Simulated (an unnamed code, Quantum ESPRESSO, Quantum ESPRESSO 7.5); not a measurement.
## STM maps of 1T-SbTeI, 1 layer

Wanted: constant-height and constant-current maps of 1T-SbTeI, 1 layer.

Program: Quantum ESPRESSO 7.5. Level of theory: plane-wave DFT, PBE, GBRV ultrasoft pseudopotentials (geometry and cross-check by the unnamed code with PAW datasets; geometry under PBE). Results are calculated unless marked as measured.

**1. The structure**

The cell holds 3 atoms: 1 I, 1 Sb and 1 Te. Its edges and angles: a = 4.277 Å, b = 4.277 Å, c = 19.127 Å, α = 90.0°, β = 90.0°, γ = 120.0°. It derives from SbTeI. Vacuum lies along c.

This sheet is a model structure: its symmetry is held, and its stability is not tested here.

**2. Geometry from the unnamed code**

A relaxation in the unnamed code fixes the structure of this slab for the runs on it.

File input.yaml:

```yaml
crystal:
  lattice:
    - [4.27725, 0.0, 0.0]
    - [-2.138625, 3.7042071583, 0.0]
    - [0.0, 0.0, 19.1274305554]
  atoms:
    - { symbol: I, position: [0.6666666667, 0.3333333333, 0.4182474994] }
    - { symbol: Sb, position: [0.0, 0.0, 0.503575989] }
    - { symbol: Te, position: [0.3333333333, 0.6666666667, 0.5817525006] }
kpoints:
  mp_grid: { grid: [6, 6, 1] }
hamiltonian:
  xc: pbe
scf:
  occupations: { method: fermi_dirac, width: 0.05 }
  convergence: { dr2_threshold: 1.0e-08 }
relax:
  f_tol: 0.02
output:
  write_potential: true
  write_density: true
  volumetric_format: npy
```

On the command line:

```console
> dft run input.yaml --threads 2 --pin off --max-ram 4096MiB --backend cpu --events-out ev --progress --plain --runs-dir out
```

Numbers of over 12 decimals in the logs are rounded to 6 here.

Log:

```text
Engine: dft, x86_64-unknown-linux-gnu
Pseudopotentials: kind: paw
Pseudopotential: I, paw, valence charge 17, recommended cutoff 420 eV (normal), I.paw
Pseudopotential: Sb, paw, valence charge 15, recommended cutoff 420 eV (normal), Sb.paw
Pseudopotential: Te, paw, valence charge 16, recommended cutoff 420 eV (normal), Te.paw
Functional definition: PBE
  parameter kappa = 0.804
  parameter beta = 0.066725
  exchange = pbe_x(kappa = kappa, mu = beta*pi^2/3)
  correlation = pbe_c(beta = beta)
Crystal: 3 atoms, lattice volume = 303.052 Å³
Basis set: ecut = 420 eV, 5841 PW (Γ), exchange–correlation on 60×60×256 points (8 copies of the dense FFT grid, shifted against one another)
Bands: 29, of which v1, the nominal top of the filled ones, is band 24 counted from 1 (23 counted from 0)
Symmetry: 6 space group operations
Space group: P3m1 (ITA 156), of the structure as read, at distance tolerance 6.7e-5 Å
k-points: 7 of 36 (time reversal used)
Non-local potential: I, projectors of the file, l = 0: 2, l = 1: 2, l = 2: 2, l = 3: 2
Non-local potential: Sb, projectors of the file, l = 0: 2, l = 1: 2, l = 2: 2, l = 3: 2
Non-local potential: Te, projectors of the file, l = 0: 2, l = 1: 2, l = 2: 2, l = 3: 2
PAW form: soft (Blöchl's): semilocal exchange-correlation on the pseudo side does not see the compensation charge
PAW one-centre angular grid: I, 590 points (default); XC on 64 Gauss nodes
PAW one-centre angular grid: Sb, 590 points (default); XC on 64 Gauss nodes
PAW one-centre angular grid: Te, 590 points (default); XC on 64 Gauss nodes
Initial density: superposition of atomic densities (neutral atoms: chi_scale 0, normalization atom), corrected by the library's trained network
Initial wavefunctions: pseudopotential atomic-orbital guess
Functional: x = pbe(κ = 0.804, μ = 0.219515), c = pbe(β = 0.066725)
SCF iter   1: F=—  HF=-20977.522253 eV  |F-HF|=—  |Δ(HF+E_count)|=         —  Δρ=1.25e-3  dr2=6.73e-2  ethr=1.77e-3  ⟨swp⟩=10.0  Hψ=1110  notcnv=0
preconditioner: auto → Resta (q_TF=auto, 2.007 Å⁻¹)  ε∞=2.0  [insulator: Δε(μ)=0.710 eV  Ē_g=9.106 eV  σ=0.050 eV  W_gap=1.00  n_scr=54 (ndim 8)  ℏωp=9.0 eV  f_vac=0.651  D(μ)=0.01/eV (n_scr^D=0)  ε∞_Penn≈2.0  vacuum switching on, ρ_ref=6.0e-3 e/Å³]
SCF iter   2: F=—  HF=-20977.527705 eV  |F-HF|=—  |Δ(HF+E_count)|=   5.45e-3  Δρ=2.03e-3  dr2=1.12e-1  ethr=1.40e-4  ⟨swp⟩=3.4  Hψ=372  notcnv=0  defer=5
SCF iter   3: F=—  HF=-20977.515598 eV  |F-HF|=—  |Δ(HF+E_count)|=   1.21e-2  Δρ=4.38e-4  dr2=1.76e-3  ethr=1.40e-4  ⟨swp⟩=3.0  Hψ=267  notcnv=0  defer=5
SCF iter   4: F=—  HF=-20977.516014 eV  |F-HF|=—  |Δ(HF+E_count)|=   4.16e-4  Δρ=1.90e-4  dr2=3.01e-4  ethr=3.67e-6  ⟨swp⟩=2.6  Hψ=347  notcnv=0  defer=5
SCF iter   5: F=—  HF=-20977.516089 eV  |F-HF|=—  |Δ(HF+E_count)|=   7.55e-5  Δρ=7.37e-5  dr2=2.31e-5  ethr=6.28e-7  ⟨swp⟩=2.1  Hψ=243  notcnv=0  defer=5
SCF iter   6: F=—  HF=-20977.516135 eV  |F-HF|=—  |Δ(HF+E_count)|=   4.52e-5  Δρ=2.20e-5  dr2=2.26e-6  ethr=4.82e-8  ⟨swp⟩=2.1  Hψ=335  notcnv=0  defer=5
SCF iter   7: F=—  HF=-20977.516076 eV  |F-HF|=—  |Δ(HF+E_count)|=   5.84e-5  Δρ=5.90e-6  dr2=1.50e-7  ethr=4.70e-9  ⟨swp⟩=2.0  Hψ=249  notcnv=0  defer=5
SCF iter   8: F=—  HF=-20977.516076 eV  |F-HF|=—  |Δ(HF+E_count)|=   2.56e-7  Δρ=1.56e-6  dr2=1.28e-8  ethr=3.12e-10  ⟨swp⟩=2.1  Hψ=291  notcnv=0  defer=5
SCF iter   9: F=-20977.516077 eV  HF=-20977.516077 eV  |F-HF|=2.43e-9  |Δ(HF+E_count)|=   1.31e-8  Δρ=3.62e-7  dr2=7.06e-10  ethr=2.08e-11  ⟨swp⟩=9.0  Hψ=1239  notcnv=0
SCF 1 converged in 9 iterations: F = -20977.516077 eV  dr2 = 7.06e-10
  greatest PAW one-centre occupation: 0.999 electrons in one spin orbital (limit 2), on the I atom at site 0 (counted from 0), in its partial waves of l = 2
relax step   1: F+E_penalty+E_count = -20977.51607651 eV  Δ(F+E_penalty+E_count) = +0.000e0 eV  max|allowed force component| = 2.102e0 eV/Å  Δτ_max = 0.0000 Å  (9 SCF iters, accepted)
Initial density: handed on by an earlier stage of this run
Initial wavefunctions: those handed on with the density
iter 1 solved again at ethr=2.31e-4 eV; its pass at ethr=3.10e-3 eV (dr2=1.11e-1 eV) is discarded
SCF iter   1: F=—  HF=-20978.001348 eV  |F-HF|=—  |Δ(HF+E_count)|=         —  Δρ=3.32e-3  dr2=1.09e-1  ethr=2.31e-4  ⟨swp⟩=1.3  Hψ=978  notcnv=0  defer=4
preconditioner: auto → Resta (q_TF=auto, 2.007 Å⁻¹)  ε∞=2.1  [insulator: Δε(μ)=1.088 eV  Ē_g=8.809 eV  σ=0.050 eV  W_gap=1.00  n_scr=54 (ndim 8)  ℏωp=9.0 eV  f_vac=0.631  D(μ)=0.00/eV (n_scr^D=0)  ε∞_Penn≈2.1  vacuum switching on, ρ_ref=5.6e-3 e/Å³]
SCF iter   2: F=—  HF=-20978.006190 eV  |F-HF|=—  |Δ(HF+E_count)|=   4.84e-3  Δρ=2.83e-3  dr2=1.92e-1  ethr=2.26e-4  ⟨swp⟩=4.0  Hψ=299  notcnv=0  defer=4
SCF iter   3: F=—  HF=-20977.987352 eV  |F-HF|=—  |Δ(HF+E_count)|=   1.88e-2  Δρ=1.47e-3  dr2=4.52e-3  ethr=2.26e-4  ⟨swp⟩=3.1  Hψ=264  notcnv=0  defer=4
SCF iter   4: F=—  HF=-20977.987126 eV  |F-HF|=—  |Δ(HF+E_count)|=   2.26e-4  Δρ=4.54e-4  dr2=4.26e-4  ethr=9.41e-6  ⟨swp⟩=2.3  Hψ=309  notcnv=0  defer=5
SCF iter   5: F=—  HF=-20977.987182 eV  |F-HF|=—  |Δ(HF+E_count)|=   5.56e-5  Δρ=1.17e-4  dr2=3.53e-5  ethr=8.87e-7  ⟨swp⟩=2.0  Hψ=260  notcnv=0  defer=5
SCF iter   6: F=—  HF=-20977.987195 eV  |F-HF|=—  |Δ(HF+E_count)|=   1.31e-5  Δρ=2.67e-5  dr2=2.13e-6  ethr=7.36e-8  ⟨swp⟩=2.0  Hψ=276  notcnv=0  defer=5
SCF iter   7: F=—  HF=-20977.987144 eV  |F-HF|=—  |Δ(HF+E_count)|=   5.12e-5  Δρ=6.63e-6  dr2=1.14e-7  ethr=4.44e-9  ⟨swp⟩=2.0  Hψ=322  notcnv=0  defer=5
SCF iter   8: F=-20977.987144 eV  HF=-20977.987144 eV  |F-HF|=1.11e-8  |Δ(HF+E_count)|=   1.54e-7  Δρ=1.78e-6  dr2=8.34e-9  ethr=2.08e-11  ⟨swp⟩=7.7  Hψ=1418  notcnv=0
SCF 2 converged in 8 iterations: F = -20977.987144 eV  dr2 = 8.34e-9
relax step   2: F+E_penalty+E_count = -20977.98714411 eV  Δ(F+E_penalty+E_count) = -4.711e-1 eV  max|allowed force component| = 8.623e-1 eV/Å  Δτ_max = 0.1963 Å  (8 SCF iters, accepted)
SCF iter   1: F=—  HF=-20978.096598 eV  |F-HF|=—  |Δ(HF+E_count)|=         —  Δρ=3.28e-3  dr2=1.53e-1  ethr=1.91e-3  ⟨swp⟩=5.3  Hψ=628  notcnv=0  defer=4
preconditioner: auto → Resta (q_TF=auto, 2.007 Å⁻¹)  ε∞=2.1  [insulator: Δε(μ)=1.385 eV  Ē_g=8.511 eV  σ=0.050 eV  W_gap=1.00  n_scr=54 (ndim 8)  ℏωp=9.0 eV  f_vac=0.615  D(μ)=0.00/eV (n_scr^D=0)  ε∞_Penn≈2.1  vacuum switching on, ρ_ref=5.3e-3 e/Å³]
SCF iter   2: F=—  HF=-20978.100619 eV  |F-HF|=—  |Δ(HF+E_count)|=   4.02e-3  Δρ=2.95e-3  dr2=2.31e-1  ethr=3.18e-4  ⟨swp⟩=3.4  Hψ=358  notcnv=0  defer=2
SCF iter   3: F=—  HF=-20978.079235 eV  |F-HF|=—  |Δ(HF+E_count)|=   2.14e-2  Δρ=1.37e-3  dr2=9.32e-3  ethr=3.18e-4  ⟨swp⟩=3.6  Hψ=278  notcnv=0  defer=2
SCF iter   4: F=—  HF=-20978.078500 eV  |F-HF|=—  |Δ(HF+E_count)|=   7.36e-4  Δρ=8.22e-4  dr2=1.56e-3  ethr=1.94e-5  ⟨swp⟩=2.0  Hψ=234  notcnv=0  defer=2
SCF iter   5: F=—  HF=-20978.078519 eV  |F-HF|=—  |Δ(HF+E_count)|=   1.94e-5  Δρ=2.27e-4  dr2=3.51e-4  ethr=3.26e-6  ⟨swp⟩=2.0  Hψ=231  notcnv=0  defer=2
SCF iter   6: F=—  HF=-20978.078521 eV  |F-HF|=—  |Δ(HF+E_count)|=   2.36e-6  Δρ=4.27e-5  dr2=1.51e-5  ethr=7.30e-7  ⟨swp⟩=2.0  Hψ=237  notcnv=0  defer=2
SCF iter   7: F=—  HF=-20978.078523 eV  |F-HF|=—  |Δ(HF+E_count)|=   1.49e-6  Δρ=1.04e-5  dr2=7.64e-7  ethr=3.14e-8  ⟨swp⟩=2.0  Hψ=298  notcnv=0  defer=2
SCF iter   8: F=—  HF=-20978.078473 eV  |F-HF|=—  |Δ(HF+E_count)|=   4.93e-5  Δρ=3.08e-6  dr2=5.85e-8  ethr=1.59e-9  ⟨swp⟩=2.4  Hψ=323  notcnv=0  defer=2
SCF iter   9: F=-20978.078473 eV  HF=-20978.078473 eV  |F-HF|=1.43e-9  |Δ(HF+E_count)|=   2.02e-8  Δρ=6.99e-7  dr2=1.82e-9  ethr=2.08e-11  ⟨swp⟩=9.4  Hψ=1312  notcnv=0
SCF 3 converged in 9 iterations: F = -20978.078473 eV  dr2 = 1.82e-9
relax step   3: F+E_penalty+E_count = -20978.07847349 eV  Δ(F+E_penalty+E_count) = -9.133e-2 eV  max|allowed force component| = 2.706e-1 eV/Å  Δτ_max = 0.1829 Å  (9 SCF iters, accepted)
[...]
relax step   4: F+E_penalty+E_count = -20978.08531794 eV  Δ(F+E_penalty+E_count) = -6.844e-3 eV  max|allowed force component| = 4.551e-2 eV/Å  Δτ_max = 0.0312 Å  (8 SCF iters, accepted)
SCF iter   1: F=—  HF=-20978.085560 eV  |F-HF|=—  |Δ(HF+E_count)|=         —  Δρ=9.25e-5  dr2=8.86e-5  ethr=5.81e-7  ⟨swp⟩=3.0  Hψ=507  notcnv=0  defer=2
preconditioner: auto → Resta (q_TF=auto, 2.007 Å⁻¹)  ε∞=2.1  [insulator: Δε(μ)=1.291 eV  Ē_g=8.537 eV  σ=0.050 eV  W_gap=1.00  n_scr=54 (ndim 8)  ℏωp=9.0 eV  f_vac=0.620  D(μ)=0.00/eV (n_scr^D=0)  ε∞_Penn≈2.1  vacuum switching on, ρ_ref=5.3e-3 e/Å³]
SCF iter   2: F=—  HF=-20978.085553 eV  |F-HF|=—  |Δ(HF+E_count)|=   7.18e-6  Δρ=7.93e-5  dr2=1.54e-4  ethr=1.85e-7  ⟨swp⟩=1.9  Hψ=299  notcnv=0  defer=2
SCF iter   3: F=—  HF=-20978.085541 eV  |F-HF|=—  |Δ(HF+E_count)|=   1.21e-5  Δρ=3.60e-5  dr2=1.75e-5  ethr=1.85e-7  ⟨swp⟩=1.4  Hψ=216  notcnv=0  defer=2
SCF iter   4: F=—  HF=-20978.085530 eV  |F-HF|=—  |Δ(HF+E_count)|=   1.06e-5  Δρ=1.31e-5  dr2=8.01e-7  ethr=3.65e-8  ⟨swp⟩=1.1  Hψ=202  notcnv=0  defer=2
SCF iter   5: F=—  HF=-20978.085485 eV  |F-HF|=—  |Δ(HF+E_count)|=   4.52e-5  Δρ=3.39e-6  dr2=3.60e-8  ethr=1.67e-9  ⟨swp⟩=2.0  Hψ=257  notcnv=0  defer=2
SCF iter   6: F=-20978.085485 eV  HF=-20978.085485 eV  |F-HF|=8.15e-9  |Δ(HF+E_count)|=   3.36e-8  Δρ=1.14e-6  dr2=4.34e-9  ethr=2.08e-11  ⟨swp⟩=9.0  Hψ=1273  notcnv=0
SCF 5 converged in 6 iterations: F = -20978.085485 eV  dr2 = 4.34e-9
relax step   5: F+E_penalty+E_count = -20978.08548492 eV  Δ(F+E_penalty+E_count) = -1.670e-4 eV  max|allowed force component| = 2.745e-3 eV/Å  Δτ_max = 0.0053 Å  (6 SCF iters, accepted)
NSCF: frozen V_eff on 7 k-points
the band table was solved once a step of the walk had ended and its energy, with any forces and stress, was formed, with the checks that follow a solve (1232 applications of the Hamiltonian). They found nothing against the state; the energy, forces and stress were not computed again (output.eigenvalues in the input reference)
WARN: The input density's exchange-correlation potential varies sharply where the density is thin. Do not read a vacuum level from v_tot or v_xc, or from such a field of the output density. On a cell that repeats whose density bears no net charge and no dipole along the vacuum's axis use v_es (v_loc + v_h of the components); under efield.dipole_correction with no amplitude use v_es + v_field, which holds any external [...]
SCF converged after 6 iterations
Free energy (F): -20978.085485 eV
Harris-Foulkes:  -20978.085485 eV  (|F-HF|=8.15e-9)
Internal energy: -20978.085484 eV  (E = F + TS)
E sigma→0 (E₀):  -20978.085485 eV
Entropy (-TS):   -0.000000 eV (-0.000 meV/atom)
Fermi energy:    -0.274932 eV
--- Per-component energies (eV) ---
  E_band       = -1228.093699
  E_kinetic    = 573.796583
  E_local      = -25667.705819  (includes V_loc(G=0)·N_el)
  E_nonlocal   = -40.723161
  E_hartree    = 12760.043857
  E_xc         = -389.747083
  E_vxc        = -327.315352  (∫ρ·V_xc dr)
  E_paw        = -14051.290672  (= ΣΔE_a)
  E_vpaw       = -1286.234711  (= ΣTr[D̂ρ^β])
  E_aug_tail   = -0.000191  (compensation charges beyond the density's cutoff)
  E_ewald      = 5837.541002
  E_smearing   = -0.000000  (= −TS)
  E_closure    = 0.000000  (closes the sum)
  Σ components = -20978.085485   (vs F -20978.085485, Δ=0.00e0)
--- Forces (eV/Å), atoms counted from 1 ---
  atom   1  I      0.00000000     0.00000000    -0.00255465
  atom   2  Sb    -0.00000000     0.00000000     0.00274288
  atom   3  Te     0.00000000    -0.00000000    -0.00019553
  max |Σ_I F_I| component: 7.30e-6 eV/Å
--- Band table (eV; the first three rows and the last of 7) ---
  k-point 0: bands = [... 20 lower, -2.2635, -1.6732, -1.6732, -1.4207, 0.3235, 0.9059, 0.9059, 3.7585, ... 1 higher]
  k-point 1: bands = [... 20 lower, -2.7439, -2.4229, -1.6834, -0.9674, 0.6741, 1.2769, 1.5467, 4.0541, ... 1 higher]
  k-point 2: bands = [... 20 lower, -3.3448, -2.4361, -1.8866, -1.7166, 1.0133, 1.7223, 1.9672, 3.7790, ... 1 higher]
  k-point 6: bands = [... 20 lower, -4.3620, -2.5521, -2.4127, -1.5435, 1.5104, 1.9980, 2.3237, 5.6289, ... 1 higher]
--- Relaxed structure (5 steps of the walk, 5 accepted, 0 SCFs on fresh bases) ---
  F+E_penalty+E_count = -20978.08548492 eV   max|allowed force component| = 2.745e-3 eV/Å
  atoms:
    - { symbol: I, position: [0.666667, 0.333333, 0.400011] }
    - { symbol: Sb, position: [0, 0, 0.507438] }
    - { symbol: Te, position: [0.333333, 0.666667, 0.596127] }
```

Elapsed: 12 s, on 2 threads of AMD EPYC 7R43, shared host; peak memory 0.57 GiB; 21 s of CPU time.

The steps of the relaxation:

| step | energy less that of the first step (eV) | largest force component (eV/Å) |
| --- | --- | --- |
| 1 | 0.0000 | 2.1015 |
| 2 | -0.4711 | 0.8623 |
| 3 | -0.5624 | 0.2706 |
| 4 | -0.5692 | 0.0455 |
| 5 | -0.5694 | 0.0027 |

Forces are held to the 6 operations that the run works with; a distortion that breaks them can't arise in this run.

The atoms that moved most (Å):

| atom | dx | dy | dz | length |
| --- | --- | --- | --- | --- |
| I1 | 0.000 | 0.000 | -0.349 | 0.349 |
| Te3 | 0.000 | 0.000 | 0.275 | 0.275 |
| Sb2 | 0.000 | 0.000 | 0.074 | 0.074 |

The relaxed structure:

```
I Sb Te
1.0
     4.27725    0.00000    0.00000
    -2.13862    3.70421    0.00000
     0.00000    0.00000   19.12743
I Sb Te
1 1 1
Direct
  0.66667 0.33333 0.40001
  0.00000 0.00000 0.50744
  0.33333 0.66667 0.59613
```

The relaxation lowers the energy by 190 meV an atom.

Numbers from this step:

| Property | Result |
| --- | --- |
| free energy | -20978.0855 eV |
| Fermi energy | -0.2749 eV |
| gap by band count | 1.291 eV |
| symmetry operations | 6 |

(Part 1 of 5 ends here.)

[Logs are printed without paths, hosts, clocks, repeated set-up lines and the standing remarks that a program may print on its own settings, such as how far it seeks lower states.]

[Hosts, paths, dates, database ids (printed as entryN), source tags and the programs' standing remarks are cut or masked in the printed files.]

[Maps of the electrostatic potential energy from the unnamed code leave out the sawtooth potential of an applied field or a dipole correction, so their vacuum need not be flat; planar profiles and work functions include it.]
